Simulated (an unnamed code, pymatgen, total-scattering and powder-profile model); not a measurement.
**Mg₃AlN from bulk to particle**

Space group Pm-3m (no. 221), a = 4.3297 Å.

```csv
site,atom,x,y,z
1a,Al,0,0,0
3c,Mg,1/2,1/2,0
1b,N,1/2,1/2,1/2
```

The structure is made up (other elements in a known structure type) and was relaxed with DFT (PBE) in that symmetry; it need not be stable.

The strongest bulk X-ray lines for comparison, Q = 2π/d in Å⁻¹: 1.451 (100), 2.052 (110), 2.514 (111), 2.902 (200), 3.245 (210), 3.555 (211), 4.105 (220), 4.354 (221+300), 4.589 (310), 4.813 (311), 5.027 (222), 5.232 (320).

Particles are cut from the crystal about its first atom and not relaxed, so they need not be stoichiometric, and a nominal size takes in whole layers of atoms alone. The x-ray intensity is calculated by the Debye equation, I(Q) = Σ fi fj sin(Qr)/(Qr), with B = 0.95 Å², in vacuum. Maxima above Q = 0.8 Å⁻¹ and a tenth of the highest that stand out by 2 % of it or more (shoulders and weak bumps aren't listed), 20 at most, are given as Q in Å⁻¹ (height with the highest as 100, FWHM above the lower neighbouring dip in Å⁻¹, a dash where overlap or the end of the range hides it). Those well below the first Bragg line are fringes of the particle's shape; in small particles that line itself broadens and may shift down.

A sphere (diameter 16 Å), Al27Mg60N32, 119 atoms:

1.55 (25, -), 2.65 (100, 0.76), 4.08 (57, 0.43), 4.83 (51, -), 6.39 (29, 0.43), 7.11 (16, -), 8.60 (11, -).

A sphere (diameter 30 Å), Al179Mg504N160, 843 atoms:

0.83 (19, 0.11), 1.04 (11, 0.11), 2.14 (14, -), 2.51 (100, 0.23), 2.89 (82, -), 4.10 (54, 0.23), 4.82 (44, 0.31), 5.80 (11, 0.21), 6.42 (22, 0.34), 7.10 (12, 0.22).

A rod (diameter 14.4 Å, length along c 57.6 Å), Al117Mg380N168, 665 atoms:

1.13 (12, -), 1.48 (16, 0.22), 2.00 (19, -), 2.51 (70, -), 2.91 (100, -), 4.09 (44, 0.33), 4.83 (40, 0.35), 5.81 (14, 0.11), 6.44 (21, 0.37), 7.09 (11, 0.27).

Another particle, a sphere, gives: 1.03 (14, -), 1.48 (13, 0.35), 2.51 (100, -), 2.89 (81, -), 4.10 (54, 0.28), 4.83 (46, 0.36), 5.80 (12, 0.27), 6.41 (24, 0.36), 7.10 (13, 0.26).

(Q (Å⁻¹), I per atom): (0.50, 394), (0.69, 38), (0.88, 8), (1.07, 21), (1.26, 18), (1.48, 22), (1.68, 8), (1.87, 14), (2.06, 28), (2.25, 31), (2.44, 151), (2.63, 119), (2.82, 123), (3.01, 93), (3.20, 24), (3.42, 15), (3.61, 16), (3.80, 16), (3.99, 71), (4.19, 76), (4.38, 22), (4.57, 24), (4.76, 73), (4.95, 64), (5.14, 30), (5.36, 13), (5.55, 13), (5.74, 20), (5.93, 17), (6.12, 17), (6.31, 37), (6.51, 38), (6.70, 15), (6.89, 13), (7.08, 23), (7.30, 13), (7.49, 17), (7.68, 12), (7.87, 8), (8.06, 9), (8.25, 10), (8.44, 11), (8.63, 16), (8.82, 10), (9.02, 8), (9.24, 9), (9.43, 8), (9.62, 9), (9.81, 6), (10.00, 6)

**Question.** How large is it?

Scherrer's relation in Q reads D ≈ 2π × 0.9/ΔQ. The narrowest strong maximum with a readable width, at 4.10 Å⁻¹ with ΔQ = 0.28 Å⁻¹, gives 20 Å. That is rough: merged lines widen a maximum, a width read above overlapping tails runs narrow, and for a sphere the mean column length is 3/4 of the diameter; in other shapes each line measures the size along its own normal. The particle was a sphere (diameter 24 Å), Al81Mg288N88, 457 atoms.

Small-angle scattering of one of these particles (intensity per atom):

```csv
Q (Å⁻¹),I
0.020,5.68e+04
0.024,5.65e+04
0.029,5.6e+04
0.036,5.53e+04
0.043,5.44e+04
0.053,5.29e+04
0.064,5.09e+04
0.078,4.8e+04
0.094,4.4e+04
0.115,3.86e+04
0.139,3.17e+04
0.169,2.34e+04
0.205,1.45e+04
0.249,6.61e+03
0.303,1.52e+03
0.367,11.2
0.446,371
0.542,239
0.658,9.26
0.798,58.2
0.969,16.3
1.177,10.8
1.429,21.3
```

Q: What do the Guinier range and the first minimum give?

ln I against Q² below Q Rg ≈ 1.1 gives Rg = 9.5 Å (from the coordinates, 9.4 Å). A uniform sphere has Rg = √(3/5) R, so R ≈ 12.3 Å, and its first minimum at QR = 4.49; the minimum of the full curve, at 0.370 Å⁻¹, gives R ≈ 12.1 Å. It is the sphere (diameter 24 Å).

Wall times in the study that this comes from, which may hold more runs than are used here (Mg3AlN), all on 4 threads of Intel Xeon at 2.60GHz (Ice Lake), shared host:

| program | run | level | atoms | k-mesh | cutoff | wall time |
| --- | --- | --- | --- | --- | --- | --- |
| pymatgen | X-ray powder pattern | – | – | – | – | 1.2 s |
| unnamed code | cell relaxation | PBE | 5 | 6×6×6 | 420 eV | 3.5 s |

[Logs are printed without paths, hosts, clocks, repeated set-up lines and the standing remarks that a program may print on its own settings, such as how far it seeks lower states.]

[A formula made up here can match a known compound.]
